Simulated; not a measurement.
# Stack of 1T-NiS2 under 2H-MoSSe, upper layer turned by 180° in a perpendicular field, part 2 of 2

Aim: how the stack of 1T-NiS2 under 2H-MoSSe, upper layer turned by 180° screens a field along its normal, and what the field does to its bands. A positive field points along +c.

Plane-wave DFT, PBE-D3(BJ), built-in PAW.

So far. Step 2 (Relaxing the slab): The lattice constant a goes from 3.300 to 3.259 Å.

### 3. Single point, field 0, start network

A sawtooth potential applies the field, turning back in the middle of the vacuum. With the dipole correction the typed value is the field outside the slab. The induced dipole is small, so the SCF threshold is tight.

The cell differs from the one that the last finished run ended in (c 47.980 → 26.575 Å).

input.yaml

```yaml
crystal:
  lattice:
    - [3.2593862457, 0.0, 0.0]
    - [-1.6296931228, 2.8227112895, 0.0]
    - [0.0, 0.0, 26.5748297489]
  atoms:
    - { symbol: S, position: [0.6666666667, 0.3333333333, 0.3386663277] }
    - { symbol: Ni, position: [0.0, 0.0, 0.3841604016] }
    - { symbol: S, position: [0.3333333333, 0.6666666667, 0.4293821828] }
    - { symbol: Se, position: [0.0, 0.0, 0.540409108] }
    - { symbol: Mo, position: [0.3333333333, 0.6666666667, 0.6042015947] }
    - { symbol: S, position: [0.0, 0.0, 0.6613336723] }
kpoints:
  mp_grid: { grid: [18, 18, 1] }
  band_path:
    path: [[0, 0, 0], [0.5, 0, 0], [0.33333333, 0.33333333, 0], [0, 0, 0]]
    npoints: 16
hamiltonian:
  xc: pbe
  dispersion: d3bj
scf:
  occupations: { method: fermi_dirac, width: 0.02585 }
  convergence: { dr2_threshold: 1.0e-10 }
efield:
  axis: 3
  dipole_correction: true
  ramp_position: 0.97
  ramp_width: 0.06
  amplitude: 0
output:
  dos: { projected: true, e_range: [-6, 5] }
  write_potential: true
  write_density: true
  volumetric_format: npy
  elf: true
```

Run with:

```sh
$ dft run input.yaml --threads 2 --pin off --max-ram 4096MiB --backend cpu --events-out ev --progress --plain --runs-dir out
```

Numbers of over 12 decimals in the logs are rounded to 6 here.

The program printed:

```text
[...]
Crystal: 6 atoms, lattice volume = 244.497 Å³
Basis set: ecut = 420 eV, 4865 PW (Γ)
Bands: 40, of which v1, the nominal top of the filled ones, is band 33 counted from 1 (32 counted from 0)
Symmetry: 6 space group operations
[...]
k-points: 37 of 324 (time reversal used)
[...]
SCF iter   1: F=—  HF=-18975.999805 eV  |F-HF|=—  |Δ(HF+E_count)|=         —  Δρ=7.77e-3  dr2=1.42e-1  ethr=1.77e-3  p=0.006 e·Å  D=4.48e-3 V/Å  ΔV_dip=-0.12 eV  dr2_dipole=1.03e-2  V_vac-E_F(+/−)=5.51/5.63 eV  ⟨swp⟩=11.4  Hψ=7497  notcnv=0  defer=3
efield: sawtooth ramp at fractional position 0.9700 (set: `efield.ramp_position`, or a place that a band, a saddle search or an elastic batch's reference lends), width 0.0600; the density the first Hamiltonian is built on has a dipole p = 0.006 e·Å; the dipole correction subtracts the counter field D = 4.48e-3 V/Å, which shifts the + side's vacuum level by -0.12 eV against the − side's; the planar-averaged density in the ramp window peaks in size at 3.0e-5 e/Å³
[...]
SCF iter   2: F=—  HF=-18976.061137 eV  |F-HF|=—  |Δ(HF+E_count)|=   6.13e-2  Δρ=1.97e-2  dr2=8.90e-1  ethr=2.15e-4  p=-0.015 e·Å  D=-1.09e-2 V/Å  ΔV_dip=0.29 eV  dr2_dipole=5.98e-2  V_vac-E_F(+/−)=5.85/5.56 eV  ⟨swp⟩=3.0  Hψ=3244  notcnv=0  defer=43  recentre
[...]
SCF iter  17: F=-18975.996104 eV  HF=-18975.996104 eV  |F-HF|=4.00e-11  |Δ(HF+E_count)|=  4.00e-11  Δρ=3.40e-8  dr2=1.45e-11  ethr=1.00e-12  p=-0.020 e·Å  D=-1.45e-2 V/Å  ΔV_dip=0.39 eV  dr2_dipole=3.51e-13  V_vac-E_F(+/−)=5.74/5.35 eV  ⟨swp⟩=9.9  Hψ=3673  notcnv=0
SCF 1 converged in 17 iterations: F = -18975.996104 eV  dr2 = 1.45e-11
[...]
NSCF: frozen V_eff on 49 k-points
efield: sawtooth ramp at fractional position 0.9700 (kept from the solve that this one continues, or follows in the run), width 0.0600; the density the first Hamiltonian is built on has a dipole p = -0.020 e·Å; the dipole correction subtracts the counter field D = -1.45e-2 V/Å, which shifts the + side's vacuum level by +0.39 eV against the − side's; the planar-averaged density in the ramp window peaks in size at 1.5e-5 e/Å³
[...]
SCF converged after 17 iterations
Free energy (F): -18975.996104 eV
[...]
Internal energy: -18975.995261 eV  (E = F + TS)
E sigma→0 (E₀):  -18975.995683 eV
Entropy (-TS):   -0.000843 eV (-0.140 meV/atom)
Fermi energy:    1.398914 eV
Dipole field:    D = -0.014512 V/Å  (p = -0.019608 e·Å, saw-weighted, corrected)
Work function:   Φ+ = 5.7374 eV   Φ− = 5.3518 eV
Levels:          The Fermi level and band energies are counted from a zero that moves with the ramp; work functions are not
[...]
--- Band table (eV; the first three rows and the last of 37) ---
  k-point 0: bands = [... 29 lower, 0.5771, 1.1723, 1.1723, 1.3426, 3.0339, 3.0339, 3.8843, 3.8843, ... 3 higher]
  k-point 1: bands = [... 29 lower, 0.6275, 1.0124, 1.1350, 1.3360, 2.8403, 2.9984, 3.8014, 3.9470, ... 3 higher]
  k-point 2: bands = [... 29 lower, 0.5497, 0.8347, 1.0174, 1.2243, 2.3882, 2.9144, 3.6328, 3.7461, ... 3 higher]
  k-point 36: bands = [... 29 lower, -0.9194, -0.4444, -0.4320, 1.0446, 1.7783, 1.7807, 2.6169, 3.9823, ... 3 higher]
```

It took 45 s on 2 threads of Arm Neoverse V1, shared host; peak memory 0.73 GiB.

The column dr2 measures how far the density is from self-consistency, as an energy; F and HF (Harris–Foulkes) agree once it is small.

This step gave:

| Quantity | Value |
| --- | --- |
| energy at zero smearing | -18975.9957 eV |
| dipole along the normal | -0.01961 e·Å |
| gap along the path | 0.1101 eV |
| smallest direct gap along the path | 0.6527 eV |
| step between the vacuum levels | 0.3856 eV |
| ionisation energy, upper face | 5.791 eV |
| electron affinity, upper face | 5.681 eV |
| ionisation energy, lower face | 5.405 eV |
| gap, the smaller of path and mesh | 0.1101 eV |

Running mean over a fixed 2.5 Å (it still follows the layers) of the planar mean; the ramp of the sawtooth is left out. Table of electron's electrostatic potential energy less the Fermi level by z:

z (Å), electron's electrostatic potential energy less the Fermi level (eV) and a bar from the least value:
```
        4        5.4 #############################
        5        5.4 #############################
        6        5.3 #############################
        7        4.7 ############################
        8        0.3 ####################
        9       -5.7 #########
       10       -9.5 ##
       11       -8.1 ####
       12       -2.3 ###############
       13        0.1 ####################
       14       -2.2 ###############
       15       -8.4 ####
       16      -10.4 
       17       -9.5 ##
       18       -2.1 ###############
       19        3.0 #########################
       20        5.6 ##############################
       21        5.7 ##############################
       22        5.7 ##############################
       23        5.7 ##############################
```

The density of states has structure finer than the step of the table below, so its rows give means over 0.2 eV, whole bins alone (the curve runs from -6 to 2.05 eV). Peaks (eV: height): -5.31: 16.1, -4.65: 12.9, -4.29: 30.2, -3.99: 18.4, -3.30: 14.3, -1.97: 12.9, 1.75: 18.2.

Table of density of states by energy, zero at the Fermi level of the run, which the smearing sets inside the gap; means over each step:

energy (eV), density of states (states/eV a cell) and a bar:
```
     -5.8        3.8 ###########
     -5.6        5.1 ###############
     -5.4        7.3 ######################
     -5.2        5.4 ################
     -5.0        5.7 #################
     -4.8        4.2 ############
     -4.6        6.1 ##################
     -4.4        4.5 #############
     -4.2        6.2 ###################
     -4.0        8.3 ##########################
     -3.8        4.5 #############
     -3.6        3.6 ##########
     -3.4        6.5 ####################
     -3.2        7.3 ######################
     -3.0        4.8 ##############
     -2.8        3.8 ###########
     -2.6        7.8 ########################
     -2.4        6.5 ####################
     -2.2        5.9 ##################
     -2.0        9.7 ##############################
     -1.8        6.5 ####################
     -1.6        6.1 ###################
     -1.4        3.8 ###########
     -1.2        3.2 #########
     -1.0        4.9 ###############
     -0.8        5.1 ###############
     -0.6        3.8 ###########
     -0.4        1.6 ####
     -0.2        0.7 #
      0.0        0.4 
      0.2        2.1 ######
      0.4        3.2 #########
      0.6        2.5 #######
      0.8        3.6 ##########
      1.0        3.7 ###########
      1.2        3.0 #########
      1.4        1.8 #####
      1.6        2.3 ######
      1.8        6.2 ###################
```

Projected DOS per atom over height of the atomic layer and energy from the Fermi level. Layers: S Ni S Se Mo S from below.

Ten even steps from '0' (0.01 states/eV) to '9' (4.61 states/eV), each cell a mean:
```
000271
000020
211000
222000
111000
000000
000000
101031
111031
121110
141221
151322
191011
020011
141233
021011
121223
241101
151001
111122
222211
112100
```
Columns: height of the atomic layer (Å) from 9 to 17.6 (not evenly spaced); rows upwards: energy from the Fermi level (eV) from -5.96 to 2.05.

Electronic bands along the path, in eV, zero at the Fermi level of the run, which the smearing sets inside the gap:

| point | band 30 | band 31 | band 32 | band 33 | band 34 | band 35 | band 36 | band 37 |
| --- | --- | --- | --- | --- | --- | --- | --- | --- |
| Γ | -0.82 | -0.23 | -0.23 | -0.06 | 1.64 | 1.64 | 2.49 | 2.49 |
| halfway | -1.46 | -1.05 | -1.03 | -0.91 | 0.31 | 1.34 | 1.88 | 2.02 |
| M | -2.24 | -2.08 | -1.11 | -0.91 | 0.96 | 1.31 | 1.74 | 2.18 |
| halfway | -2.17 | -1.99 | -1.81 | -0.58 | 0.48 | 0.83 | 1.65 | 2.46 |
| K | -2.32 | -1.84 | -1.83 | -0.35 | 0.38 | 0.38 | 1.22 | 2.58 |
| halfway | -1.68 | -1.35 | -0.94 | -0.84 | 0.42 | 0.79 | 1.62 | 2.09 |
| Γ | -0.82 | -0.23 | -0.23 | -0.06 | 1.64 | 1.64 | 2.49 | 2.49 |

Electrostatic potential energy in the ca plane at fractional y = 1.000, with atoms of Ni and Se and S within 0.2 Å of it. With pseudopotentials it is smooth inside the atoms' cores, unlike the true potential.

Ten even steps from '0' (-37 eV) to '9' (7 eV), each cell a mean:
```
99999840003899999646645888601027999999999999
99999874237899999854457888753368999999999999
99998888888888999987788767788899999999999999
99987788888778999999987655789999999999999999
99987788888778999998887656788999999999999999
99998887668889999875578777876689999999999999
99999861015899999745546888720148999999999999
99999830002899998557755888502117999999999999
```
Columns run along c (16.0 Å, from fractional 0.27 to 0.87 of the cell; values clipped at the 3rd and 97th percentile), rows up along a (3.3 Å). Atoms in or near the plane, at fractional coordinates: Ni at (0.38, 0.00), Se at (0.54, 0.00), S at (0.66, 0.00).

ELF in the ca plane at fractional y = 1.000, with atoms of Ni and Se and S within 0.2 Å of it. It is the smooth field of the valence electrons, not physical close to the nuclei.

Ten even steps from '0' (0.00) to '9' (0.94), each cell a mean:
```
00001123542110017984366424762599974100000000
00124422222442104888776313688898752000000000
13567753125776301456653222356654210000000000
24678764236777510012221232112110000000000000
24677763236777410134432232134321000000000000
01345642123554202677775212478887521000000000
00012222322221016886676323786799863100000000
00001124652110027973256424750399974200000000
```
Columns run along c (16.0 Å, from fractional 0.27 to 0.87 of the cell), rows up along a (3.3 Å). Atoms in or near the plane, at fractional coordinates: Ni at (0.38, 0.00), Se at (0.54, 0.00), S at (0.66, 0.00).

Valence density in the ca plane at fractional y = 1.000, with atoms of Ni and Se and S within 0.2 Å of it. It is the smooth field of the valence electrons, not physical close to the nuclei.

Ten steps, logarithmic in the rise over the least value, from '0' (0 e/Å³) to '9' (43 e/Å³), each cell a mean:
```
00000126873100000247742101222221000000000000
00000113431100000123321111122211000000000000
00001111111110000001111111111100000000000000
00011111011111000000001121100000000000000000
00001111111111000000111111110000000000000000
00001111211110000012211111111110000000000000
00000124652100000135531101122221000000000000
00000137984100000258952101221221000000000000
```
Columns run along c (16.0 Å, from fractional 0.27 to 0.87 of the cell), rows up along a (3.3 Å). Atoms in or near the plane, at fractional coordinates: Ni at (0.38, 0.00), Se at (0.54, 0.00), S at (0.66, 0.00).

The gap is 0.11 eV, with the valence edge 5.79 eV and the conduction edge 5.68 eV under the upper vacuum level.

### 4. Atoms held, field 0.1 V/Å

input.yaml: that of step 3 with these lines changed.

```diff
@@ -26,7 +26,6 @@
   dipole_correction: true
-  ramp_position: 0.97
-  ramp_width: 0.06
-  amplitude: 0
+  ramp_position: 0.953
+  ramp_width: 0.0941
+  amplitude: 0.1
 output:
-  dos: { projected: true, e_range: [-6, 5] }
   write_potential: true
@@ -34,2 +33 @@
   volumetric_format: npy
-  elf: true
```

The program printed:

```text
[...]
Crystal: 6 atoms, lattice volume = 244.497 Å³
Basis set: ecut = 420 eV, 4865 PW (Γ)
Bands: 40, of which v1, the nominal top of the filled ones, is band 33 counted from 1 (32 counted from 0)
Symmetry: 6 space group operations
[...]
k-points: 37 of 324 (time reversal used)
[...]
k-point 0: bands = [... 29 lower, 0.5772, 1.1532, 1.1532, 1.3525, 3.0151, 3.0151, 3.8985, 3.8985, ... 3 higher]
  k-point 1: bands = [... 29 lower, 0.6260, 0.9988, 1.1159, 1.3425, 2.8214, 2.9796, 3.8153, 3.9620, ... 3 higher]
  k-point 2: bands = [... 29 lower, 0.5302, 0.8386, 0.9984, 1.2291, 2.3693, 2.8956, 3.6430, 3.7626, ... 3 higher]
  k-point 36: bands = [... 29 lower, -0.9060, -0.4640, -0.4488, 1.0544, 1.7581, 1.7627, 2.6273, 3.9953, ... 3 higher]
[key lines of the parts left out:]
SCF converged after 17 iterations
Free energy (F): -18975.996776 eV
Fermi energy:    1.392484 eV
Dipole field:    D = 0.024505 V/Å  (p = 0.033110 e·Å, saw-weighted, corrected)
```

The job ended after 45 s (2 threads; peak memory 0.72 GiB).

The dipole is 0.0331 e·Å, 0.0527 e·Å from its value without field, and the gap 0.083 eV.

### 5. Single point, field -0.1 V/Å

input.yaml: that of step 4 with these lines changed.

```diff
@@ -28,3 +28,3 @@
   ramp_width: 0.0941
-  amplitude: 0.1
+  amplitude: -0.1
 output:
```

The program printed:

```text
[...]
Crystal: 6 atoms, lattice volume = 244.497 Å³
Basis set: ecut = 420 eV, 4865 PW (Γ)
Bands: 40, of which v1, the nominal top of the filled ones, is band 33 counted from 1 (32 counted from 0)
Symmetry: 6 space group operations
[...]
k-points: 37 of 324 (time reversal used)
[...]
k-point 0: bands = [... 29 lower, 0.5761, 1.1940, 1.1940, 1.3306, 3.0553, 3.0553, 3.8664, 3.8664, ... 3 higher]
  k-point 1: bands = [... 29 lower, 0.6279, 1.0274, 1.1566, 1.3286, 2.8617, 3.0198, 3.7837, 3.9283, ... 3 higher]
  k-point 2: bands = [... 29 lower, 0.5709, 0.8293, 1.0390, 1.2188, 2.4096, 2.9358, 3.6189, 3.7262, ... 3 higher]
  k-point 36: bands = [... 29 lower, -0.9355, -0.4220, -0.4128, 1.0313, 1.8010, 1.8010, 2.6028, 3.9661, ... 3 higher]
[key lines of the parts left out:]
SCF converged after 17 iterations
Free energy (F): -18976.000685 eV
Fermi energy:    1.405842 eV
Dipole field:    D = -0.053260 V/Å  (p = -0.071963 e·Å, saw-weighted, corrected)
```

Elapsed: 48 s, on 2 threads; peak memory 0.71 GiB; 95 s of CPU time.

The dipole is -0.0720 e·Å, -0.0524 e·Å from its value without field, and the gap 0.140 eV.

### 6. Response, atoms held

This step: plane-wave DFT, PBE-D3(BJ), built-in PAW; response to a field along the normal, atoms held.

The dipoles give the slope, and the difference of two potentials shows where the field is screened.

This step gave:

* equivalent conductor thickness p/(ε₀AE): 10.33 Å
* distance between the outer atoms: 8.575 Å

Table of dipole of the cell by applied field:

| applied field (V/Å) | dipole of the cell (e·Å) |
| --- | --- |
| -0.1000 | -0.0720 |
| 0.0000 | -0.0196 |
| 0.1000 | 0.0331 |

Local field over the applied field, running mean. From the potentials at -0.1 and 0.1 V/Å; running mean over 2.8 Å. Table of local field over applied field by z:

| z (Å) | local field over applied field |
| --- | --- |
| 4.5 | 0.998 |
| 5.0 | 0.995 |
| 5.5 | 0.985 |
| 6.0 | 0.961 |
| 6.5 | 0.904 |
| 7.0 | 0.793 |
| 7.5 | 0.643 |
| 8.0 | 0.477 |
| 8.5 | 0.312 |
| 9.0 | 0.168 |
| 9.5 | 0.0675 |
| 10.0 | 0.0222 |
| 10.5 | 0.0135 |
| 11.0 | 0.0294 |
| 11.5 | 0.0577 |
| 12.0 | 0.0820 |
| 12.5 | 0.0958 |
| 13.0 | 0.0980 |
| 13.5 | 0.0878 |
| 14.0 | 0.0679 |
| 14.5 | 0.0461 |
| 15.0 | 0.0336 |
| 15.5 | 0.0262 |
| 16.0 | 0.0280 |
| 16.5 | 0.0472 |
| 17.0 | 0.0873 |
| 17.5 | 0.177 |
| 18.0 | 0.310 |
| 18.5 | 0.471 |
| 19.0 | 0.633 |
| 19.5 | 0.782 |
| 20.0 | 0.897 |
| 20.5 | 0.959 |
| 21.0 | 0.985 |
| 21.5 | 0.995 |
| 22.0 | 0.998 |

Electrons, planar mean, per unit field. The induced electron density by z:

| z (Å) | induced electron density (e/Å³ per V/Å) |
| --- | --- |
| 4.5 | 5.9e-6 |
| 5.0 | 1.8e-5 |
| 5.5 | 5.4e-5 |
| 6.0 | 1.5e-4 |
| 6.5 | 4.1e-4 |
| 7.0 | 0.00105 |
| 7.5 | 0.00234 |
| 8.0 | 0.00359 |
| 8.5 | 0.00221 |
| 9.0 | 9.6e-4 |
| 9.5 | 3.9e-4 |
| 10.0 | -5.3e-5 |
| 10.5 | 2.9e-5 |
| 11.0 | -2.8e-4 |
| 11.5 | -3.4e-4 |
| 12.0 | -7.0e-4 |
| 12.5 | -5.0e-4 |
| 13.0 | 3.8e-4 |
| 13.5 | 6.8e-4 |
| 14.0 | 3.7e-4 |
| 14.5 | 3.2e-4 |
| 15.0 | -1.9e-4 |
| 15.5 | -4.8e-5 |
| 16.0 | -4.0e-4 |
| 16.5 | 5.9e-4 |
| 17.0 | -4.0e-4 |
| 17.5 | -9.2e-4 |
| 18.0 | -0.00166 |
| 18.5 | -0.00361 |
| 19.0 | -0.00255 |
| 19.5 | -0.00113 |
| 20.0 | -4.4e-4 |
| 20.5 | -1.6e-4 |
| 21.0 | -5.3e-5 |
| 21.5 | -1.7e-5 |
| 22.0 | -5.5e-6 |

The smaller of the gaps on the path and on the k-mesh, counted as 0 under 0.03 eV. Table of gap by applied field:

| applied field (V/Å) | gap (eV) |
| --- | --- |
| -0.1000 | 0.140 |
| 0.0000 | 0.110 |
| 0.1000 | 0.0832 |

By hand: between -0.1 and 0.1 V/Å the dipole changes by 0.1051 e·Å, a slope of 0.5254 e·Å²/V. A perfect conductor of thickness t has p = ε₀AEt, so t = 180.95 × 0.5254 / 9.200 = 10.33 Å (e/ε₀ = 180.95 V·Å, A in Å²).

The induced dipole is that of a conductor 10.33 Å thick.

### 7. Outcome

| Property | Result |
| --- | --- |
| gap without field | 0.110 eV |
| ionisation energy, upper face | 5.79 eV |
| electron affinity, upper face | 5.68 eV |
| step between the vacuum levels | 0.386 eV |
| equivalent conductor thickness, atoms held | 10.3 Å |

In words: The induced dipole equals that of a perfect conductor 10.33 Å thick, while the outer atoms lie 8.57 Å apart; an out-of-plane ε follows only once a thickness t is chosen, by 1 − 1/ε = 10.33 Å / t. The two faces differ: the vacuum level above lies 0.39 eV higher than the one below. The gap goes from 0.11 eV to 0.14 eV at -0.1 V/Å. Semilocal functionals give gaps that are too small, and excitons are not included. The main runs have no spin polarisation; a magnetic state could lie lower and would change these results. Spin-orbit coupling is left out, which matters for the bands of elements this heavy.

[Logs are printed without paths, hosts, clocks, repeated set-up lines and the standing remarks that a program may print on its own settings, such as how far it seeks lower states.]

[Hosts, paths, dates, database ids (printed as entryN), source tags and the programs' standing remarks are cut or masked in the printed files.]

[Maps of the electrostatic potential energy from the program leave out the sawtooth potential of an applied field or a dipole correction, so their vacuum need not be flat; planar profiles and work functions include it.]

[The density of states shown here was stored with 400 of the rows of the run's finer table, so its peaks can read low, often by over a quarter, or be missed, and its means over a window can be off by a tenth or more.]
